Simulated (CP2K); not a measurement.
# Core excitations of pyridinium, part 2 of 2

Wanted: line positions and strengths at the C K edge of pyridinium.

CP2K 2026.2; core excitations of pyridinium by linear-response TDDFT with core-valence separation.

So far. Step 2 (Geometry): The optimisation converged. Bond lengths (Å): C1–C2 1.400, C1–C6 1.400, C2–C3 1.386, C3–N4 1.355, N4–C5 1.356, C5–C6 1.386, C–H 1.088 to 1.090, N–H 1.022.

**4. GW2X correction, C K edge**

Level of this step: core excitations by linear-response TDDFT with core-valence separation, all-electron GAPW, PBEh(45%), GW2X correction of the core level (CP2K).

Changed: GW2X switched on. The orbitals of the earlier run with this functional and basis are copied in, so most of the SCF is skipped.

Input file run.inp:

```
&GLOBAL
  PROJECT mol
  RUN_TYPE ENERGY
  PRINT_LEVEL LOW
  PREFERRED_DIAG_LIBRARY SCALAPACK
&END GLOBAL
&FORCE_EVAL
  &DFT
    BASIS_SET_FILE_NAME EMSL_BASIS_SETS
    POTENTIAL_FILE_NAME POTENTIAL
    AUTO_BASIS RI_XAS MEDIUM
    CHARGE 1
    &MGRID
      CUTOFF 300
      REL_CUTOFF 50
      NGRIDS 5
    &END MGRID
    &QS
      METHOD GAPW
    &END QS
    &POISSON
      PERIODIC NONE
      PSOLVER WAVELET
    &END POISSON
    &SCF
      SCF_GUESS RESTART
      EPS_SCF 1.0E-07
      MAX_SCF 60
    &END SCF
    &XC
      &XC_FUNCTIONAL
        &HYB_GGA_XC_PBEH
          _BETA 0.45
        &END HYB_GGA_XC_PBEH
      &END XC_FUNCTIONAL
      &HF
        FRACTION 0.45
        &MEMORY
          MAX_MEMORY 6000
        &END MEMORY
      &END HF
    &END XC
    &XAS_TDP
      &DONOR_STATES
        DEFINE_EXCITED BY_INDEX
        ATOM_LIST 1 2 3
        STATE_TYPES 1s 1s 1s
        N_SEARCH 6
        LOCALIZE
      &END DONOR_STATES
      TAMM_DANCOFF T
      N_EXCITED 30
      GRID C 150 200
      &KERNEL
        RI_REGION 3
        &XC_FUNCTIONAL
          &HYB_GGA_XC_PBEH
            _BETA 0.45
          &END HYB_GGA_XC_PBEH
        &END XC_FUNCTIONAL
        &EXACT_EXCHANGE
          FRACTION 0.45
        &END EXACT_EXCHANGE
      &END KERNEL
      &GW2X
      &END GW2X
    &END XAS_TDP
    &LOCALIZE
    &END LOCALIZE
  &END DFT
  &SUBSYS
    &CELL
      ABC 13 13 13
      PERIODIC NONE
    &END CELL
    &TOPOLOGY
      &CENTER_COORDINATES
      &END CENTER_COORDINATES
    &END TOPOLOGY
    &COORD
      C     1.394019   -0.009660    0.031040
      C     0.702750    1.207482    0.022468
      C    -0.682577    1.198586   -0.010901
      N    -1.332837    0.010125   -0.034463
      C    -0.698198   -1.188615   -0.023437
      C     0.686658   -1.217491    0.009654
      H     2.483234   -0.016759    0.056349
      H     1.228668    2.159580    0.040802
      H    -1.300292    2.093701   -0.017249
      H    -2.354727    0.015599   -0.053684
      H    -1.327083   -2.075993   -0.038830
      H     1.200386   -2.176556    0.018251
    &END COORD
    &KIND C
      BASIS_SET aug-cc-pVDZ
      POTENTIAL ALL
    &END KIND
    &KIND N
      BASIS_SET aug-cc-pVDZ
      POTENTIAL ALL
    &END KIND
    &KIND H
      BASIS_SET aug-cc-pVDZ
      POTENTIAL ALL
    &END KIND
  &END SUBSYS
&END FORCE_EVAL
```

Started as:

```sh
> OMP_NUM_THREADS=4 cp2k.psmp -i run.inp -o run.out
```

Numbers of over 12 decimals in the logs are rounded to 6 here.

The log of the run:

```text
 [... SCF ...]
 Total energy:                                              -248.408745
 [...]
  # Start of calculations for donor state of type 1s for atom   2 of kind C
    The following localized MO(s) have been associated with the donor state(s)
    based on the overlap with the components of a minimal STO basis:
                                             Spin   MO index     overlap(sum)
                                                1          6          0.98063
    The next best overlap for spin 1 is 0.00000 for MO with index    1
    Mulliken population analysis retricted to the associated MO(s) yields:
                                                  Spin  MO index     charge
                                                     1         6      0.979
    - GW2X correction for donor MO with spin  1 and MO index    6:
                             iteration                convergence (eV)
                                     1                       11.084438
                                     2                        1.995825
                                     3                        0.025425
                                     4                        0.000004
      Final GW2X shift for this donor MO (eV):   6.000756
    Calculations done:
    First singlet XAS excitation energy (eV):                287.330263
    Ionization potentials for XPS (GW2X):                    297.842479
  # Start of calculations for donor state of type 1s for atom   3 of kind C
    The following localized MO(s) have been associated with the donor state(s)
    based on the overlap with the components of a minimal STO basis:
                                             Spin   MO index     overlap(sum)
                                                1          2          0.98534
    The next best overlap for spin 1 is 0.00000 for MO with index    1
    Mulliken population analysis retricted to the associated MO(s) yields:
                                                  Spin  MO index     charge
                                                     1         2      0.985
    - GW2X correction for donor MO with spin  1 and MO index    2:
                             iteration                convergence (eV)
[...]
Final GW2X shift for this donor MO (eV):   5.920797
    Calculations done:
    First singlet XAS excitation energy (eV):                287.579648
    Ionization potentials for XPS (GW2X):                    299.208461
  # Computing the RI 3-center Exchange integrals for batch    2(/   2) of 1 atoms of kind: C
  # Start of calculations for donor state of type 1s for atom   1 of kind C
    The following localized MO(s) have been associated with the donor state(s)
    based on the overlap with the components of a minimal STO basis:
                                             Spin   MO index     overlap(sum)
                                                1          4          0.97959
    The next best overlap for spin 1 is 0.00000 for MO with index    1
    Mulliken population analysis retricted to the associated MO(s) yields:
                                                  Spin  MO index     charge
                                                     1         4      0.978
    - GW2X correction for donor MO with spin  1 and MO index    4:
                             iteration                convergence (eV)
[...]
3                        0.028094
                                     4                        0.000005
      Final GW2X shift for this donor MO (eV):   6.020941
    Calculations done:
    First singlet XAS excitation energy (eV):                286.556400
    Ionization potentials for XPS (GW2X):                    298.243950
  !===========================================================================!
  !     End of TDDFPT driven X-rays absorption spectroscopy calculations      !
  !===========================================================================!
 ENERGY| Total FORCE_EVAL ( QS ) energy [hartree]           -247.083068
```

Elapsed: 23 s, on 4 threads of Arm Neoverse V1, shared host; peak memory 2.2 GiB; 69 s of CPU time.

The closing ENERGY line (-247.083 Ha) differs from the SCF total energy (-248.409 Ha); it is printed after the GW2X step and isn't used here.

Against PBEh(45%) in aug-cc-pVDZ, the leading lines move by +6.02 eV (C1, to 286.56), +6.00 eV (C2, to 287.33) and +5.92 eV (C3, to 287.58).

```
atom  GW2X shift (eV)  core ionisation energy (eV)  leading line (eV)  term value (eV)
  C1             6.02                       298.24             286.56            11.68
  C2             6.00                       297.84             287.33            10.51
  C3             5.92                       299.21             287.58            11.63
```

**5. Another functional, C K edge**

Changed: functional from PBEh(45%) to PBE0.

Input file run.inp:

```
&GLOBAL
  PROJECT mol
  RUN_TYPE ENERGY
  PRINT_LEVEL LOW
  PREFERRED_DIAG_LIBRARY SCALAPACK
&END GLOBAL
&FORCE_EVAL
  &DFT
    BASIS_SET_FILE_NAME EMSL_BASIS_SETS
    POTENTIAL_FILE_NAME POTENTIAL
    AUTO_BASIS RI_XAS MEDIUM
    CHARGE 1
    &MGRID
      CUTOFF 300
      REL_CUTOFF 50
      NGRIDS 5
    &END MGRID
    &QS
      METHOD GAPW
    &END QS
    &POISSON
      PERIODIC NONE
      PSOLVER WAVELET
    &END POISSON
    &SCF
      SCF_GUESS ATOMIC
      EPS_SCF 1.0E-07
      MAX_SCF 60
    &END SCF
    &XC
      &XC_FUNCTIONAL
        &HYB_GGA_XC_PBEH
        &END HYB_GGA_XC_PBEH
      &END XC_FUNCTIONAL
      &HF
        FRACTION 0.25
        &MEMORY
          MAX_MEMORY 6000
        &END MEMORY
      &END HF
    &END XC
    &XAS_TDP
      &DONOR_STATES
        DEFINE_EXCITED BY_INDEX
        ATOM_LIST 1 2 3
        STATE_TYPES 1s 1s 1s
        N_SEARCH 6
        LOCALIZE
      &END DONOR_STATES
      TAMM_DANCOFF T
      N_EXCITED 30
      GRID C 150 200
      &KERNEL
        RI_REGION 3
        &XC_FUNCTIONAL
          &HYB_GGA_XC_PBEH
          &END HYB_GGA_XC_PBEH
        &END XC_FUNCTIONAL
        &EXACT_EXCHANGE
          FRACTION 0.25
        &END EXACT_EXCHANGE
      &END KERNEL
    &END XAS_TDP
    &LOCALIZE
    &END LOCALIZE
  &END DFT
  &SUBSYS
    &CELL
      ABC 13 13 13
      PERIODIC NONE
    &END CELL
    &TOPOLOGY
      &CENTER_COORDINATES
      &END CENTER_COORDINATES
    &END TOPOLOGY
    &COORD
      C     1.394019   -0.009660    0.031040
      C     0.702750    1.207482    0.022468
      C    -0.682577    1.198586   -0.010901
      N    -1.332837    0.010125   -0.034463
      C    -0.698198   -1.188615   -0.023437
      C     0.686658   -1.217491    0.009654
      H     2.483234   -0.016759    0.056349
      H     1.228668    2.159580    0.040802
      H    -1.300292    2.093701   -0.017249
      H    -2.354727    0.015599   -0.053684
      H    -1.327083   -2.075993   -0.038830
      H     1.200386   -2.176556    0.018251
    &END COORD
    &KIND C
      BASIS_SET aug-cc-pVDZ
      POTENTIAL ALL
    &END KIND
    &KIND N
      BASIS_SET aug-cc-pVDZ
      POTENTIAL ALL
    &END KIND
    &KIND H
      BASIS_SET aug-cc-pVDZ
      POTENTIAL ALL
    &END KIND
  &END SUBSYS
&END FORCE_EVAL
```

The log of the run:

```text
 [... SCF ...]
 Total energy:                                              -248.386405
 [...]
  # Start of calculations for donor state of type 1s for atom   2 of kind C
    The following localized MO(s) have been associated with the donor state(s)
    based on the overlap with the components of a minimal STO basis:
                                             Spin   MO index     overlap(sum)
                                                1          6          0.97665
[...]
Mulliken population analysis retricted to the associated MO(s) yields:
                                                  Spin  MO index     charge
                                                     1         4      0.973
    Calculations done:
    First singlet XAS excitation energy (eV):                275.039771
  !===========================================================================!
  !     End of TDDFPT driven X-rays absorption spectroscopy calculations      !
  !===========================================================================!
 ENERGY| Total FORCE_EVAL ( QS ) energy [hartree]           -248.386405
```

Elapsed: 54 s, on 4 threads; peak memory 2.2 GiB.

Against PBEh(45%) in aug-cc-pVDZ, the leading lines move by -5.50 eV (C1, to 275.04), -5.89 eV (C2, to 275.44) and -5.48 eV (C3, to 276.18); the strength of C1's goes from 0.0574 to 0.0431. The next line of C1 over the strength cut lies 5.23 eV higher, against 5.74.

**6. GW2X on another functional, C K edge**

Changed: functional from PBEh(45%) to PBE0 and GW2X switched on. The orbitals of the earlier run with this functional and basis are copied in, so most of the SCF is skipped.

Input file run.inp:

```
&GLOBAL
  PROJECT mol
  RUN_TYPE ENERGY
  PRINT_LEVEL LOW
  PREFERRED_DIAG_LIBRARY SCALAPACK
&END GLOBAL
&FORCE_EVAL
  &DFT
    BASIS_SET_FILE_NAME EMSL_BASIS_SETS
    POTENTIAL_FILE_NAME POTENTIAL
    AUTO_BASIS RI_XAS MEDIUM
    CHARGE 1
    &MGRID
      CUTOFF 300
      REL_CUTOFF 50
      NGRIDS 5
    &END MGRID
    &QS
      METHOD GAPW
    &END QS
    &POISSON
      PERIODIC NONE
      PSOLVER WAVELET
    &END POISSON
    &SCF
      SCF_GUESS RESTART
      EPS_SCF 1.0E-07
      MAX_SCF 60
    &END SCF
    &XC
      &XC_FUNCTIONAL
        &HYB_GGA_XC_PBEH
        &END HYB_GGA_XC_PBEH
      &END XC_FUNCTIONAL
      &HF
        FRACTION 0.25
        &MEMORY
          MAX_MEMORY 6000
        &END MEMORY
      &END HF
    &END XC
    &XAS_TDP
      &DONOR_STATES
        DEFINE_EXCITED BY_INDEX
        ATOM_LIST 1 2 3
        STATE_TYPES 1s 1s 1s
        N_SEARCH 6
        LOCALIZE
      &END DONOR_STATES
      TAMM_DANCOFF T
      N_EXCITED 30
      GRID C 150 200
      &KERNEL
        RI_REGION 3
        &XC_FUNCTIONAL
          &HYB_GGA_XC_PBEH
          &END HYB_GGA_XC_PBEH
        &END XC_FUNCTIONAL
        &EXACT_EXCHANGE
          FRACTION 0.25
        &END EXACT_EXCHANGE
      &END KERNEL
      &GW2X
      &END GW2X
    &END XAS_TDP
    &LOCALIZE
    &END LOCALIZE
  &END DFT
  &SUBSYS
    &CELL
      ABC 13 13 13
      PERIODIC NONE
    &END CELL
    &TOPOLOGY
      &CENTER_COORDINATES
      &END CENTER_COORDINATES
    &END TOPOLOGY
    &COORD
      C     1.394019   -0.009660    0.031040
      C     0.702750    1.207482    0.022468
      C    -0.682577    1.198586   -0.010901
      N    -1.332837    0.010125   -0.034463
      C    -0.698198   -1.188615   -0.023437
      C     0.686658   -1.217491    0.009654
      H     2.483234   -0.016759    0.056349
      H     1.228668    2.159580    0.040802
      H    -1.300292    2.093701   -0.017249
      H    -2.354727    0.015599   -0.053684
      H    -1.327083   -2.075993   -0.038830
      H     1.200386   -2.176556    0.018251
    &END COORD
    &KIND C
      BASIS_SET aug-cc-pVDZ
      POTENTIAL ALL
    &END KIND
    &KIND N
      BASIS_SET aug-cc-pVDZ
      POTENTIAL ALL
    &END KIND
    &KIND H
      BASIS_SET aug-cc-pVDZ
      POTENTIAL ALL
    &END KIND
  &END SUBSYS
&END FORCE_EVAL
```

The log of the run:

```text
 [... SCF ...]
 Total energy:                                              -248.386405
 [...]
  # Start of calculations for donor state of type 1s for atom   2 of kind C
    The following localized MO(s) have been associated with the donor state(s)
    based on the overlap with the components of a minimal STO basis:
                                             Spin   MO index     overlap(sum)
                                                1          6          0.97665
[...]
4                        0.000005
      Final GW2X shift for this donor MO (eV):  13.267394
    Calculations done:
    First singlet XAS excitation energy (eV):                288.307165
    Ionization potentials for XPS (GW2X):                    298.041385
  !===========================================================================!
  !     End of TDDFPT driven X-rays absorption spectroscopy calculations      !
  !===========================================================================!
 ENERGY| Total FORCE_EVAL ( QS ) energy [hartree]           -247.071983
```

It took 23 s on 4 threads; peak memory 2.2 GiB.

The closing ENERGY line (-247.072 Ha) differs from the SCF total energy (-248.386 Ha); it is printed after the GW2X step and isn't used here.

Against PBEh(45%) in aug-cc-pVDZ, the leading lines move by +7.77 eV (C1, to 288.31), +7.37 eV (C2, to 288.70) and +7.66 eV (C3, to 289.32). The next line of C1 over the strength cut lies 5.23 eV higher, against 5.74.

```
atom  GW2X shift (eV)  core ionisation energy (eV)  leading line (eV)  term value (eV)
  C1            13.27                       298.04             288.31             9.73
  C2            13.26                       297.73             288.70             9.03
  C3            13.14                       298.96             289.32             9.64
```

**7. Another basis, C K edge**

Changed: basis from aug-cc-pVDZ to 6-31G*.

Input file run.inp:

```
&GLOBAL
  PROJECT mol
  RUN_TYPE ENERGY
  PRINT_LEVEL LOW
  PREFERRED_DIAG_LIBRARY SCALAPACK
&END GLOBAL
&FORCE_EVAL
  &DFT
    BASIS_SET_FILE_NAME EMSL_BASIS_SETS
    POTENTIAL_FILE_NAME POTENTIAL
    AUTO_BASIS RI_XAS MEDIUM
    CHARGE 1
    &MGRID
      CUTOFF 300
      REL_CUTOFF 50
      NGRIDS 5
    &END MGRID
    &QS
      METHOD GAPW
    &END QS
    &POISSON
      PERIODIC NONE
      PSOLVER WAVELET
    &END POISSON
    &SCF
      SCF_GUESS ATOMIC
      EPS_SCF 1.0E-07
      MAX_SCF 60
    &END SCF
    &XC
      &XC_FUNCTIONAL
        &HYB_GGA_XC_PBEH
          _BETA 0.45
        &END HYB_GGA_XC_PBEH
      &END XC_FUNCTIONAL
      &HF
        FRACTION 0.45
        &MEMORY
          MAX_MEMORY 6000
        &END MEMORY
      &END HF
    &END XC
    &XAS_TDP
      &DONOR_STATES
        DEFINE_EXCITED BY_INDEX
        ATOM_LIST 1 2 3
        STATE_TYPES 1s 1s 1s
        N_SEARCH 6
        LOCALIZE
      &END DONOR_STATES
      TAMM_DANCOFF T
      N_EXCITED 30
      GRID C 150 200
      &KERNEL
        RI_REGION 3
        &XC_FUNCTIONAL
          &HYB_GGA_XC_PBEH
            _BETA 0.45
          &END HYB_GGA_XC_PBEH
        &END XC_FUNCTIONAL
        &EXACT_EXCHANGE
          FRACTION 0.45
        &END EXACT_EXCHANGE
      &END KERNEL
    &END XAS_TDP
    &LOCALIZE
    &END LOCALIZE
  &END DFT
  &SUBSYS
    &CELL
      ABC 13 13 13
      PERIODIC NONE
    &END CELL
    &TOPOLOGY
      &CENTER_COORDINATES
      &END CENTER_COORDINATES
    &END TOPOLOGY
    &COORD
      C     1.394019   -0.009660    0.031040
      C     0.702750    1.207482    0.022468
      C    -0.682577    1.198586   -0.010901
      N    -1.332837    0.010125   -0.034463
      C    -0.698198   -1.188615   -0.023437
      C     0.686658   -1.217491    0.009654
      H     2.483234   -0.016759    0.056349
      H     1.228668    2.159580    0.040802
      H    -1.300292    2.093701   -0.017249
      H    -2.354727    0.015599   -0.053684
      H    -1.327083   -2.075993   -0.038830
      H     1.200386   -2.176556    0.018251
    &END COORD
    &KIND C
      BASIS_SET 6-31G*
      POTENTIAL ALL
    &END KIND
    &KIND N
      BASIS_SET 6-31G*
      POTENTIAL ALL
    &END KIND
    &KIND H
      BASIS_SET 6-31G*
      POTENTIAL ALL
    &END KIND
  &END SUBSYS
&END FORCE_EVAL
```

The log of the run:

```text
 [... SCF ...]
 Total energy:                                              -248.376085
 [...]
  # Start of calculations for donor state of type 1s for atom   2 of kind C
    The following localized MO(s) have been associated with the donor state(s)
    based on the overlap with the components of a minimal STO basis:
                                             Spin   MO index     overlap(sum)
                                                1          6          0.99716
[...]
Mulliken population analysis retricted to the associated MO(s) yields:
                                                  Spin  MO index     charge
                                                     1         4      0.998
    Calculations done:
    First singlet XAS excitation energy (eV):                280.510599
  !===========================================================================!
  !     End of TDDFPT driven X-rays absorption spectroscopy calculations      !
  !===========================================================================!
 ENERGY| Total FORCE_EVAL ( QS ) energy [hartree]           -248.376085
```

The job ended after 31 s (4 threads; peak memory 1.4 GiB; 66 s of CPU time).

Against PBEh(45%) in aug-cc-pVDZ, the leading lines move by -0.03 eV (C1, to 280.51), 0.00 eV (C2, to 281.33) and -0.02 eV (C3, to 281.64). The next line of C1 over the strength cut lies 6.40 eV higher, against 5.74.

```
                              atom  energy (eV)  states  strength, one atom
          C1 (bonded to 2 C and H)       280.51       1              0.0567
                                         286.91       1              0.0171
                                         287.59       1              0.0132
                                         288.24       1              0.0158
 C2 (bonded to 2 C and H), 2 alike       281.33       1              0.0507
                                         282.13       1              0.0025
                                         286.40       1              0.0159
                                         287.51       1              0.0104
C3 (bonded to C, N and H), 2 alike       281.64       1              0.0575
                                         284.47       1              0.0031
                                         287.12       1              0.0238
                                         288.82       1              0.0179
```

**8. The C K edge level by level**

```
           level  exact exchange (%)  C1 (eV)  C2 (eV)  C3 (eV)
            PBE0                  25   275.04   275.44   276.18
       PBEh(45%)                  45   280.54   281.33   281.66
     PBE0 + GW2X                  25   288.31   288.70   289.32
PBEh(45%) + GW2X                  45   286.56   287.33   287.58
```

Leading lines.

**9. Results**

* C 1s ionisation energy, PBEh(45%) + GW2X: C1 298.24, C2 297.84 and C3 299.21 eV
* C K edge, leading lines, PBEh(45%) + GW2X: C1 286.56 eV, C2 287.33 eV and C3 287.58 eV

**Reading.** With GW2X the ionisation energy of C1 follows the functional less (298.04 and 298.24 eV) than the term value does (9.73 and 11.68 eV). At the C K edge the leading line of C1 moves from 275.0 eV (PBE0) to 280.5 eV (PBEh(45%)); with GW2X it lies at 288.3 eV (PBE0) and 286.6 eV (PBEh(45%)). At PBEh(45%) + GW2X the leading lines run from C1 (bonded to 2 C and H) to C3 (bonded to C, N and H) over 1.02 eV. Lines are vertical, at one geometry, with no vibrational structure. GW2X ionisation energies and lines can be off by 1 to 2 eV either way, and a good line position may hide errors that cancel. These values hold no scalar relativity, about 0.1 eV for C 1s. Rydberg lines, and the discretised continuum above threshold, depend on the basis and the box. The ion (charge +1) is isolated, with no counter-ion or solvent.

[Banner, clock and machine lines of the logs are left out without a mark of their own.]

[Logs are printed without paths, hosts, clocks, repeated set-up lines and the standing remarks that a program may print on its own settings, such as how far it seeks lower states.]

[Hosts, paths, dates, database ids (printed as entryN), source tags and the programs' standing remarks are cut or masked in the printed files.]
